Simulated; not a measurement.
# Screened interactions in CaOsO3 (cubic perovskite) (Pm-3m)

Aim: U, U′ and J for the Os t2g shell of CaOsO3 (cubic perovskite) (Pm-3m).

Main program and level: unnamed code; non-magnetic LDA, then constrained RPA, plane waves, PAW.

The structure was built from a prototype and need not be the compound's stable phase.

## (1) The structure

Symmetry: Pm-3m, No. 221, cubic system. Conventional cell: a = 3.854 Å, b = 3.854 Å, c = 3.854 Å, α = 90.00°, β = 90.00°, γ = 90.00°. Nearest to Ca lie 12 O at 2.73 Å. Os has 6 O at 1.93 Å nearest. Nearest to O lie 2 Os at 1.93 Å and 4 Ca at 2.73 Å. Farther neighbours and most contacts between anions are not listed.

The structure was relaxed with LDA. The structure type comes from a generator and need not be one that this composition takes. The structure was generated from a model, not taken from a measurement. The runs that relaxed it are not among those shown. The program's search for lower electronic states was switched off, so nothing shows that the state found is the lowest. Spin-orbit coupling is left out unless a step names it. The default PAW set here is soft_2. Its files were made with PBE.

## (2) LDA bands and orbital weights

This step: DFT, LDA, plane waves, PAW.

Contents of input.yaml:

```yaml
crystal:
  lattice:
    - [0.0, -3.85406672, 0.0]
    - [0.0, 0.0, 3.85406672]
    - [-3.85406672, 0.0, 0.0]
  atoms:
    - { symbol: Ca, position: [0.0, 0.0, 0.0] }
    - { symbol: Os, position: [0.5, 0.5, 0.5] }
    - { symbol: O, position: [0.5, 0.5, 0.0] }
    - { symbol: O, position: [0.5, 0.0, 0.5] }
    - { symbol: O, position: [0.0, 0.5, 0.5] }
kpoints:
  mp_grid: { grid: [8, 8, 8] }
  band_path:
    path:
      - [[0.0, 0.0, 0.0], [0.0, 0.5, 0.0], [0.5, 0.5, 0.0], [0.0, 0.0, 0.0], [0.5, 0.5, 0.5], [0.0, 0.5, 0.0]]
      - [[0.5, 0.5, 0.5], [0.5, 0.5, 0.0]]
    npoints: 10
hamiltonian:
  xc: lda
scf:
  occupations: { method: gaussian, width: 0.08 }
  n_extra_bands: 19
  max_iter: 150
  lower_state_search: "off"
output:
  eigenvalues: true
  forces: true
  stress: true
  fatbands: true
  write_density: true
  write_potential: true
  elf: true
  volumetric_format: npy
```

On the command line:

```
dft run input.yaml --threads 4 --pin off --max-ram 9216MiB --backend cpu --events-out ev --progress --plain --runs-dir out
```

Numbers of over 12 decimals in the logs are rounded to 6 here.

The log of the run:

```text
scf.n_extra_bands = 19 over 22 filled bands (N_el = 44.0): the run solves 41 bands
Engine: dft, aarch64-unknown-linux-gnu
Pseudopotentials: kind: paw
Pseudopotential: Ca, paw, valence charge 10, recommended cutoff 420 eV (normal), Ca.paw
Pseudopotential: Os, paw, valence charge 16, recommended cutoff 420 eV (normal), Os.paw
Pseudopotential: O, paw, valence charge 6, recommended cutoff 420 eV (normal), O.paw
Functional definition: SPW92
  exchange = slater_x
  correlation = pw_c
Crystal: 5 atoms, lattice volume = 57.248 Å³
Basis set: ecut = 420 eV, 1141 PW (Γ)
Bands: 41, of which v1, the nominal top of the filled ones, is band 22 counted from 1 (21 counted from 0)
Symmetry: 48 space group operations
Space group: Pm-3m (ITA 221), of the structure as read, at distance tolerance 3.9e-5 Å
k-points: 35 of 512
Non-local potential: Ca, projectors of the file, l = 0: 3, l = 1: 2, l = 2: 2
Non-local potential: Os, projectors of the file, l = 0: 3, l = 1: 2, l = 2: 2, l = 3: 1
Non-local potential: O, projectors of the file, l = 0: 2, l = 1: 2, l = 2: 1
PAW form: soft (Blöchl's): semilocal exchange-correlation on the pseudo side does not see the compensation charge
PAW frozen core: Ca, regenerated for the run's functional, and the local potential with it (the file was generated under x = pbe(κ = 0.804, μ = 0.219515), c = pbe(β = 0.066725))
PAW frozen core: Os, regenerated for the run's functional, and the local potential with it (the file was generated under x = pbe(κ = 0.804, μ = 0.219515), c = pbe(β = 0.066725))
PAW frozen core: O, regenerated for the run's functional, and the local potential with it (the file was generated under x = pbe(κ = 0.804, μ = 0.219515), c = pbe(β = 0.066725))
PAW one-centre angular grid: Ca, 110 points (default); XC on 64 Gauss nodes
PAW one-centre angular grid: Os, 590 points (default); XC on 64 Gauss nodes
PAW one-centre angular grid: O, 110 points (default); XC on 64 Gauss nodes
Initial density: superposition of atomic densities (neutral atoms: chi_scale 0, normalization atom), corrected by the library's trained network
Initial wavefunctions: pseudopotential atomic-orbital guess
Functional: x = slater, c = lda
SCF iter   1: F=—  HF=-14557.893396 eV  |F-HF|=—  |Δ(HF+E_count)|=         —  Δρ=1.75e-2  dr2=1.46e-1  ethr=1.77e-3  ⟨swp⟩=6.8  Hψ=6810  notcnv=0  defer=236
preconditioner: auto → Kerker (q_TF=auto, 2.611 Å⁻¹)  [metal: Δε(μ)=0.062 eV  Ē_g=19.794 eV  σ=0.080 eV  W_gap=0.39  n_scr=18 (ndim 8)  ℏωp=28.6 eV  f_vac=0.001  D(μ)=3.21/eV (n_scr^D=26)]
SCF iter   2: F=—  HF=-14557.865296 eV  |F-HF|=—  |Δ(HF+E_count)|=   2.81e-2  Δρ=9.18e-3  dr2=4.57e-2  ethr=3.32e-4  ⟨swp⟩=1.5  Hψ=1758  notcnv=0  defer=345
SCF iter   3: F=—  HF=-14557.853910 eV  |F-HF|=—  |Δ(HF+E_count)|=   1.14e-2  Δρ=1.45e-3  dr2=7.75e-4  ethr=1.04e-4  ⟨swp⟩=2.0  Hψ=1652  notcnv=0  defer=345
SCF iter   4: F=—  HF=-14557.853772 eV  |F-HF|=—  |Δ(HF+E_count)|=   1.38e-4  Δρ=5.07e-4  dr2=2.35e-4  ethr=1.76e-6  ⟨swp⟩=2.6  Hψ=1696  notcnv=0  defer=345
SCF iter   5: F=—  HF=-14557.853718 eV  |F-HF|=—  |Δ(HF+E_count)|=   5.43e-5  Δρ=1.51e-4  dr2=3.57e-5  ethr=5.35e-7  ⟨swp⟩=2.2  Hψ=1367  notcnv=0  defer=345
SCF iter   6: F=—  HF=-14557.853704 eV  |F-HF|=—  |Δ(HF+E_count)|=   1.38e-5  Δρ=3.98e-5  dr2=8.14e-7  ethr=8.11e-8  ⟨swp⟩=2.1  Hψ=1365  notcnv=0  defer=345
SCF iter   7: F=-14557.853704 eV  HF=-14557.853704 eV  |F-HF|=3.15e-8  |Δ(HF+E_count)|=   1.46e-7  Δρ=8.63e-6  dr2=4.55e-8  ethr=2.27e-10  ⟨swp⟩=15.3  Hψ=10316  notcnv=0
SCF 1 converged in 7 iterations: F = -14557.853704 eV  dr2 = 4.55e-8
  greatest PAW one-centre occupation: 1.000 electrons in one spin orbital (limit 2), on the Os atom at site 1 (counted from 0), in its partial waves of l = 0
NSCF: frozen V_eff on 62 k-points
SCF converged after 7 iterations
Free energy (F): -14557.853704 eV
Harris-Foulkes:  -14557.853704 eV  (|F-HF|=3.15e-8)
Internal energy: -14557.841482 eV  (E = F + TS)
E sigma→0 (E₀):  -14557.847593 eV
Entropy (-TS):   -0.012222 eV (-2.444 meV/atom)
Fermi energy:    14.097933 eV
--- Per-component energies (eV) ---
  E_band       = -301.969323
  E_kinetic    = 1367.424464
  E_local      = -2946.979756  (includes V_loc(G=0)·N_el)
  E_nonlocal   = 223.114625
  E_hartree    = 1090.450951
  E_xc         = -617.731579
  E_vxc        = -733.526919  (∫ρ·V_xc dr)
  E_paw        = -10006.254210  (= ΣΔE_a)
  E_vpaw       = -392.916254  (= ΣTr[D̂ρ^β])
  E_aug_tail   = 0.007617  (compensation charges beyond the density's cutoff)
  E_ewald      = -3668.810259
  E_core_change = 0.936664  (= ΣΔE_core)
  E_smearing   = -0.012222  (= −TS)
  E_closure    = -0.000000  (closes the sum)
  Σ components = -14557.853704   (vs F -14557.853704, Δ=0.00e0)
--- Forces (eV/Å), atoms counted from 1 ---
  atom   1  Ca     0.00000000    -0.00000000    -0.00000000
  atom   2  Os    -0.00000000    -0.00000000     0.00000000
  atom   3  O     -0.00000000    -0.00000000    -0.00000000
  atom   4  O     -0.00000000    -0.00000000     0.00000000
  atom   5  O     -0.00000000     0.00000000    -0.00000000
  max |Σ_I F_I| component: 8.40e-29 eV/Å
--- Stress (GPa, compression-positive) ---
        0.146517      -0.000000       0.000000
        0.000000       0.146517      -0.000000
        0.000000       0.000000       0.146517
  P = ⅓ Tr σ = 0.1465 GPa (1.465 kbar)
--- Band table (eV; the first three rows and the last of 35) ---
  k-point 0: bands = [... 18 lower, 10.0000, 10.0000, 10.7446, 10.7446, 10.7446, 14.8683, 14.8683, 15.8631, ... 15 higher]
  k-point 1: bands = [... 18 lower, 9.8802, 9.8802, 10.7663, 11.5781, 11.5781, 14.8810, 15.5938, 16.0746, ... 15 higher]
  k-point 2: bands = [... 18 lower, 9.8126, 9.8126, 10.8199, 12.7737, 12.7737, 14.8999, 16.4140, 16.5932, ... 15 higher]
  k-point 34: bands = [... 18 lower, 10.8700, 10.8700, 15.1631, 15.1631, 15.1631, 16.8586, 16.8586, 16.8586, ... 15 higher]
```

The job ended after 3.6 s (4 threads of Arm Neoverse V1, shared host; peak memory 0.4 GiB).

This step gave:

```yaml
pressure: 0.1465 GPa
```

Electronic bands along the path, in eV, zero at the Fermi level:

| point | band 18 | band 19 | band 20 | band 21 | band 22 | band 23 | band 24 | band 25 |
| --- | --- | --- | --- | --- | --- | --- | --- | --- |
| Γ | -4.10 | -4.10 | -4.10 | -3.35 | -3.35 | -3.35 | 0.77 | 0.77 |
| halfway | -4.91 | -4.29 | -4.29 | -3.28 | -1.32 | -1.32 | 0.80 | 2.32 |
| X | -5.27 | -4.36 | -4.36 | -3.20 | 0.06 | 0.06 | 0.82 | 3.18 |
| halfway | -5.34 | -5.11 | -4.00 | -1.31 | 0.05 | 0.17 | 1.86 | 3.55 |
| M | -5.26 | -5.26 | -3.32 | 0.04 | 0.04 | 0.70 | 2.08 | 3.41 |
| halfway | -5.18 | -5.05 | -4.09 | -1.46 | -1.19 | -0.83 | 1.70 | 2.95 |
| Γ | -4.10 | -4.10 | -4.10 | -3.35 | -3.35 | -3.35 | 0.77 | 0.77 |
| halfway | -4.37 | -4.37 | -3.90 | -0.87 | -0.64 | -0.64 | 3.25 | 3.29 |
| R | -3.23 | -3.23 | -3.23 | 1.07 | 1.07 | 1.07 | 2.76 | 2.76 |
| halfway | -4.30 | -4.22 | -3.83 | -0.60 | 0.24 | 0.34 | 3.47 | 3.57 |
| X | -5.27 | -4.36 | -4.36 | -3.20 | 0.06 | 0.06 | 0.82 | 3.18 |
| jump to R | -3.23 | -3.23 | -3.23 | 1.07 | 1.07 | 1.07 | 2.76 | 2.76 |
| halfway | -4.01 | -4.01 | -3.27 | 0.42 | 0.42 | 0.88 | 2.99 | 3.56 |
| M | -5.26 | -5.26 | -3.32 | 0.04 | 0.04 | 0.70 | 2.08 | 3.41 |

Of the projections kept (Os 5d, O 2p), the largest for each band there; the rest of the weight can lie on other orbitals:

| point | band 18 | band 19 | band 20 | band 21 | band 22 | band 23 | band 24 | band 25 |
| --- | --- | --- | --- | --- | --- | --- | --- | --- |
| Γ | O 2p 0.98 | O 2p 0.98 | O 2p 0.98 | Os 5d 0.98 | Os 5d 0.98 | Os 5d 0.98 | Os 5d 0.70 | Os 5d 0.70 |
| X | O 2p 0.93 | O 2p 0.97 | O 2p 0.97 | Os 5d 1.00 | Os 5d 0.58 | Os 5d 0.58 | Os 5d 0.77 | O 2p 0.06 |
| M | O 2p 0.96 | O 2p 0.96 | O 2p 0.98 | Os 5d 0.60 | Os 5d 0.60 | Os 5d 0.58 | Os 5d 0.63 | O 2p 0.05 |
| Γ | O 2p 0.98 | O 2p 0.98 | O 2p 0.98 | Os 5d 0.98 | Os 5d 0.98 | Os 5d 0.98 | Os 5d 0.70 | Os 5d 0.70 |
| R | O 2p 1.00 | O 2p 1.00 | O 2p 1.00 | Os 5d 0.60 | Os 5d 0.60 | Os 5d 0.60 | - | - |
| X | O 2p 0.93 | O 2p 0.97 | O 2p 0.97 | Os 5d 1.00 | Os 5d 0.58 | Os 5d 0.58 | Os 5d 0.77 | O 2p 0.06 |

ELF in the ac plane at fractional y = 0.500, with atoms of Os and O within 0.2 Å of it. It is the smooth field of the valence electrons, not physical close to the nuclei.

Values, 14 rows by 14 columns, each cell a mean:
```
0.03 0.04 0.12 0.39 0.70 0.80 0.65 0.51 0.70 0.79 0.63 0.30 0.07 0.03
0.09 0.07 0.08 0.22 0.50 0.73 0.77 0.76 0.77 0.67 0.42 0.16 0.06 0.07
0.37 0.26 0.12 0.12 0.23 0.37 0.46 0.49 0.44 0.33 0.19 0.11 0.16 0.30
0.70 0.59 0.32 0.17 0.19 0.25 0.24 0.22 0.25 0.23 0.17 0.19 0.42 0.63
0.81 0.78 0.57 0.26 0.28 0.52 0.54 0.50 0.55 0.45 0.23 0.33 0.67 0.79
0.62 0.73 0.71 0.32 0.32 0.64 0.64 0.55 0.67 0.55 0.25 0.44 0.77 0.70
0.30 0.59 0.74 0.35 0.28 0.57 0.49 0.33 0.55 0.50 0.22 0.49 0.76 0.51
0.53 0.69 0.72 0.33 0.31 0.63 0.60 0.49 0.64 0.54 0.24 0.46 0.77 0.65
0.79 0.79 0.63 0.28 0.31 0.60 0.63 0.57 0.64 0.52 0.25 0.37 0.73 0.80
0.76 0.67 0.40 0.19 0.21 0.31 0.31 0.28 0.32 0.28 0.19 0.23 0.50 0.70
0.48 0.35 0.17 0.12 0.19 0.28 0.33 0.35 0.32 0.26 0.17 0.12 0.22 0.39
0.15 0.11 0.08 0.17 0.40 0.63 0.72 0.74 0.71 0.57 0.32 0.12 0.08 0.12
0.04 0.04 0.11 0.35 0.67 0.79 0.69 0.59 0.73 0.78 0.59 0.26 0.07 0.04
0.02 0.04 0.15 0.48 0.76 0.79 0.53 0.30 0.62 0.81 0.70 0.37 0.09 0.03
```
Columns run along a (3.9 Å), rows up along c (3.9 Å). Atoms in or near the plane, at fractional coordinates: Os at (0.50, 0.50), O at (0.50, 0.00), O at (0.00, 0.50).

Electrostatic potential energy in the ac plane at fractional y = 0.500, with atoms of Os and O within 0.2 Å of it. With pseudopotentials it is smooth inside the atoms' cores, unlike the true potential.

Values in eV, 14 rows by 14 columns, each cell a mean:
```
 15  16  16  16  12 -13 -30 -38 -27  -4  14  16  16  15
 16  16  16  16  14   2 -15 -21 -12   7  15  16  16  16
 16  16  16  15  13   8   2  -1   4  10  13  15  16  16
 13  14  14  13   8  -2 -11 -15  -9   1  10  13  15  14
 -9  -1  10   9  -3 -21 -32 -36 -30 -15   1  10   7  -4
-33 -25  -5   2 -15 -35 -44 -47 -43 -30  -9   4 -12 -27
-45 -34 -13  -2 -21 -41 -47 -47 -47 -36 -15  -1 -21 -38
-37 -28  -8   1 -17 -37 -45 -47 -44 -32 -11   2 -15 -30
-18 -10   6   7  -7 -26 -37 -41 -35 -21  -2   8   2 -13
 10  12  14  12   5  -7 -17 -21 -15  -3   8  13  14  12
 16  16  16  14  12   7   1  -2   2   9  13  15  16  16
 16  16  16  16  14   6  -8 -13  -5  10  14  16  16  16
 16  16  16  16  12 -10 -28 -34 -25  -1  14  16  16  16
 15  16  16  16  10 -18 -37 -45 -33  -9  13  16  16  15
```
Columns run along a (3.9 Å; values clipped at the 3rd and 97th percentile), rows up along c (3.9 Å). Atoms in or near the plane, at fractional coordinates: Os at (0.50, 0.50), O at (0.50, 0.00), O at (0.00, 0.50).

## (3) Constrained RPA: Os t2g, bands v2 to c1, 4×4×4 mesh, medium accuracy

Constrained RPA screens the interaction with every transition except those inside the target bands, which a later many-body model would treat itself.

This step: constrained RPA on LDA, plane waves, PAW.

input.yaml, the sections that differ from step 2:

```yaml
kpoints:
  mp_grid: { grid: [8, 8, 8] }
output:
  crpa:
    kmesh: [4, 4, 4]
    target_bands: [v2, c1]
    projections: [{ species: Os, l: d, shell: 5, orbitals: [dxz, dyz, dxy] }]
  local_orbitals:
    kmesh: [8, 8, 8]
    orbitals: [{ species: Os, l: d, shell: 5, orbitals: [dxz, dyz, dxy] }]
    window: { bands: [v2, c1] }
    seedname: lo
# crystal, hamiltonian, scf: as in step 2
```

The log of the run:

```text
[...]
Crystal: 5 atoms, lattice volume = 57.248 Å³
Basis set: ecut = 420 eV, 1141 PW (Γ)
Bands: 41, of which v1, the nominal top of the filled ones, is band 22 counted from 1 (21 counted from 0)
Symmetry: 48 space group operations
[...]
k-points: 35 of 512
[...]
SCF iter   1: F=—  HF=-14557.893391 eV  |F-HF|=—  |Δ(HF+E_count)|=         —  Δρ=1.75e-2  dr2=1.46e-1  ethr=1.77e-3  ⟨swp⟩=6.8  Hψ=6810  notcnv=0  defer=236
[...]
SCF iter   7: F=-14557.853704 eV  HF=-14557.853704 eV  |F-HF|=3.13e-8  |Δ(HF+E_count)|=   1.46e-7  Δρ=8.57e-6  dr2=4.53e-8  ethr=2.27e-10  ⟨swp⟩=10.1  Hψ=6670  notcnv=0
SCF 1 converged in 7 iterations: F = -14557.853704 eV  dr2 = 4.53e-8
[...]
NSCF: frozen V_eff on 38 k-points
[...]
cRPA screening: q 1/64
cRPA screening: q 2/64
cRPA screening: q 8/64 (q-point 3)
cRPA screening: q 11/64 (q-point 6)
cRPA screening: q 23/64 (q-point 7)
cRPA screening: q 35/64 (q-point 11)
cRPA screening: q 38/64 (q-point 22)
cRPA screening: q 46/64 (q-point 23)
cRPA screening: q 58/64 (q-point 27)
cRPA screening: q 64/64 (q-point 43)
SCF converged after 7 iterations
Free energy (F): -14557.853704 eV
[...]
Internal energy: -14557.841482 eV  (E = F + TS)
E sigma→0 (E₀):  -14557.847593 eV
Entropy (-TS):   -0.012222 eV (-2.444 meV/atom)
Fermi energy:    14.097933 eV
[...]
--- Band table (eV; the first three rows and the last of 35) ---
  k-point 0: bands = [... 18 lower, 10.0000, 10.0000, 10.7446, 10.7446, 10.7446, 14.8683, 14.8683, 15.8631, ... 15 higher]
  k-point 1: bands = [... 18 lower, 9.8802, 9.8802, 10.7663, 11.5781, 11.5781, 14.8810, 15.5938, 16.0746, ... 15 higher]
  k-point 2: bands = [... 18 lower, 9.8126, 9.8126, 10.8199, 12.7737, 12.7737, 14.8999, 16.4140, 16.5932, ... 15 higher]
  k-point 34: bands = [... 18 lower, 10.8700, 10.8700, 15.1631, 15.1631, 15.1631, 16.8586, 16.8586, 16.8586, ... 15 higher]
--- cRPA (band scheme, projected local orbitals): target bands 21..23 (1-based), 3 Wannier function(s), 4×4×4 mesh, 46 bands' worth read of 51 solved, ecut_chi 136.0 eV, v(q+G=0) probe_charge, pair densities all_electron ---
  bands read: the sum over 46 bands ends inside a degenerate multiplet in 22 slots, whose members it reads at an even weight; the widest, k=0: bands 45 to 47 (counted from 1) at 2/3 each
  χ-basis size per q: N_G = 196..216
  window electrons = 4.0000, filled by tetrahedron_uncorrected; constrained ε̄⁻¹(q = 0, 0) head = 0.164917; min gauge Gram eig = 0.5821
  Kanamori averages over each shell's own Wannier functions (sites counted from 0, functions from 1):
    Site 1, 5D, 3 of 5 d orbitals (Wannier functions 1, 2, 3; wannier90's mr 2, 3, 5):
      screened: U = 2.6671 eV, U' = 2.0984 eV, J = 0.2500 eV
      screened, to within: U = 3.3e-3 eV, U' = 3.3e-3 eV, J = 4.3e-4 eV
      bare: V = 10.8626 eV, V' = 9.9741 eV, J = 0.3536 eV
  Hermiticity witness max|P − P†| over intra, direct and exchange elements: 2.66e-15 eV (screened), 1.72e-19 eV (bare)
  Reality witness max|Im| over intra, direct and exchange elements: 6.42e-20 eV (screened), 1.66e-19 eV (bare)
```

Wall time 32 s (4 threads); peak memory 0.53 GiB.

This step gave:

```
U                                                 : 2.667 eV
U prime (inter-orbital)                           : 2.098 eV
J                                                 : 0.2500 eV
bare V                                            : 10.86 eV
bare J                                            : 0.3536 eV
stated bound on U                                 : 0.003214 eV
U over bare V                                     : 0.2455
electrons in the window                           : 4.000
head of the constrained inverse dielectric matrix : 0.1649
least eigenvalue of the projection's overlap      : 0.5821
target functions                                  : 3
bands in the sums                                 : 46
r.m.s. miss of the model bands                    : 0.009972 eV
width of the target bands                         : 4.418 eV
weight of the projected orbitals in the window    : 0.6608
```

On the Os t2g shell, screening brings the on-site interaction from 10.9 eV down to U = 2.67 eV.

Kanamori averages over each shell's functions. Crpa shells, by row:

| site | element | shell | orbitals | U (eV) | U' (eV) | J (eV) | bare V (eV) | bare V' (eV) | bare J (eV) | bound on U (eV) |
| --- | --- | --- | --- | --- | --- | --- | --- | --- | --- | --- |
| 2 | Os | 5D | 3 | 2.667 | 2.098 | 0.25 | 10.86 | 9.974 | 0.3536 | 0.003214 |

Density-density elements U_iijj, eV. U matrix, by row:

| orbital | Os2 dxz | Os2 dyz | Os2 dxy |
| --- | --- | --- | --- |
| Os2 dxz | 2.667 | 2.098 | 2.098 |
| Os2 dyz | 2.098 | 2.667 | 2.098 |
| Os2 dxy | 2.098 | 2.098 | 2.667 |

Exchange elements U_ijji, eV. J matrix, by row:

| orbital | Os2 dxz | Os2 dyz | Os2 dxy |
| --- | --- | --- | --- |
| Os2 dxz | - | 0.25 | 0.25 |
| Os2 dyz | 0.25 | - | 0.25 |
| Os2 dxy | 0.25 | 0.25 | - |

Projected local orbitals of the target window. Electronic bands along the path, in eV, zero at the Fermi level; # counts the bands kept:

| point | #1 | #2 | #3 |
| --- | --- | --- | --- |
| Γ | -3.35 | -3.35 | -3.35 |
| halfway | -3.28 | -1.32 | -1.32 |
| X | -3.20 | 0.06 | 0.06 |
| halfway | -1.31 | 0.05 | 0.17 |
| M | 0.04 | 0.04 | 0.70 |
| halfway | -1.46 | -1.19 | -0.83 |
| Γ | -3.35 | -3.35 | -3.35 |
| halfway | -0.87 | -0.64 | -0.64 |
| R | 1.07 | 1.07 | 1.07 |
| halfway | -0.60 | 0.24 | 0.34 |
| X | -3.20 | 0.06 | 0.06 |
| jump to R | 1.07 | 1.07 | 1.07 |
| halfway | 0.42 | 0.42 | 0.88 |
| M | 0.04 | 0.04 | 0.70 |

The same for Kohn-Sham, solved directly:

| point | #1 | #2 | #3 |
| --- | --- | --- | --- |
| Γ | -3.35 | -3.35 | -3.35 |
| X | -3.20 | 0.06 | 0.06 |
| M | 0.04 | 0.04 | 0.70 |
| Γ | -3.35 | -3.35 | -3.35 |
| R | 1.07 | 1.07 | 1.07 |
| X | -3.20 | 0.06 | 0.06 |
| R | 1.07 | 1.07 | 1.07 |
| M | 0.04 | 0.04 | 0.70 |

The first set of electronic bands as a text plot (rows in eV):

```
    1.0 |                                    *****        ***
    0.8 |              *                    *    **        * ****
    0.6 |             * *                   *     **        *
    0.4 |            *   *                 *      ***        *
    0.2 |           *                      *        **        *
    0.1 |      ********** *                          *****     **
   -0.1 |             *  *               **        *
   -0.3 |                * **            **
   -0.5 |     *      *    *
   -0.7 |                 *             *           *
   -0.9 |    *      *      ***          *
   -1.1 |                  **
   -1.2 |   *                *         *             *
   -1.4 |                    **        *
   -1.6 |                     *
   -1.8 |          *                 **               *
   -2.0 |                     **     **
   -2.2 |         *            *
   -2.3 |  *                   *    *                  *
   -2.5 |                       *   *
   -2.7 | *                     *
   -2.9 |                       *                       *
   -3.1 |        *               * *
   -3.3 |********                **                      *
         Γ      X      M          Γ            R        X|R     M
```

Onsite levels, by row:

| orbital | level less Fermi level (eV) |
| --- | --- |
| Os2 dxz | -0.5742 |
| Os2 dyz | -0.5742 |
| Os2 dxy | -0.5742 |

Largest distinct elements between sites. Hoppings, by row:

| from | to | cell | distance (Å) | t (eV) |
| --- | --- | --- | --- | --- |
| Os2 dxz | Os2 dxz | 0 -1 0 | 3.854 | -0.4502 |
| Os2 dxz | Os2 dxz | 0 -1 1 | 5.45 | -0.145 |
| Os2 dxz | Os2 dxz | 1 0 0 | 3.854 | -0.0377 |
| Os2 dyz | Os2 dyz | 2 -1 0 | 8.618 | -0.0234 |
| Os2 dxy | Os2 dxz | -1 1 0 | 5.45 | 0.0215 |
| Os2 dxy | Os2 dxy | -2 0 0 | 7.708 | 0.0212 |
| Os2 dyz | Os2 dyz | -2 2 0 | 10.9 | -0.0163 |
| Os2 dxy | Os2 dxy | 1 -1 0 | 5.45 | 0.0103 |
| Os2 dxz | Os2 dxz | -1 -1 -1 | 6.675 | -0.0076 |
| Os2 dxy | Os2 dyz | 1 -1 -1 | 6.675 | -0.0068 |
| Os2 dxy | Os2 dxy | -2 0 3 | 13.9 | -0.0058 |
| Os2 dyz | Os2 dyz | 0 3 0 | 11.56 | -0.0048 |

(Part 1 of 2 ends here.)

[Paths, hosts, dates, memory and timing lines, banners, echoed tables and standing remarks are left out of the program output.]

[Logs are printed without paths, hosts, clocks, repeated set-up lines and the standing remarks that a program may print on its own settings, such as how far it seeks lower states.]

[Runs of the session that timed out or met a known fault of the program may be left out.]

[Hosts, paths, dates, database ids (printed as entryN), source tags and the programs' standing remarks are cut or masked in the printed files.]
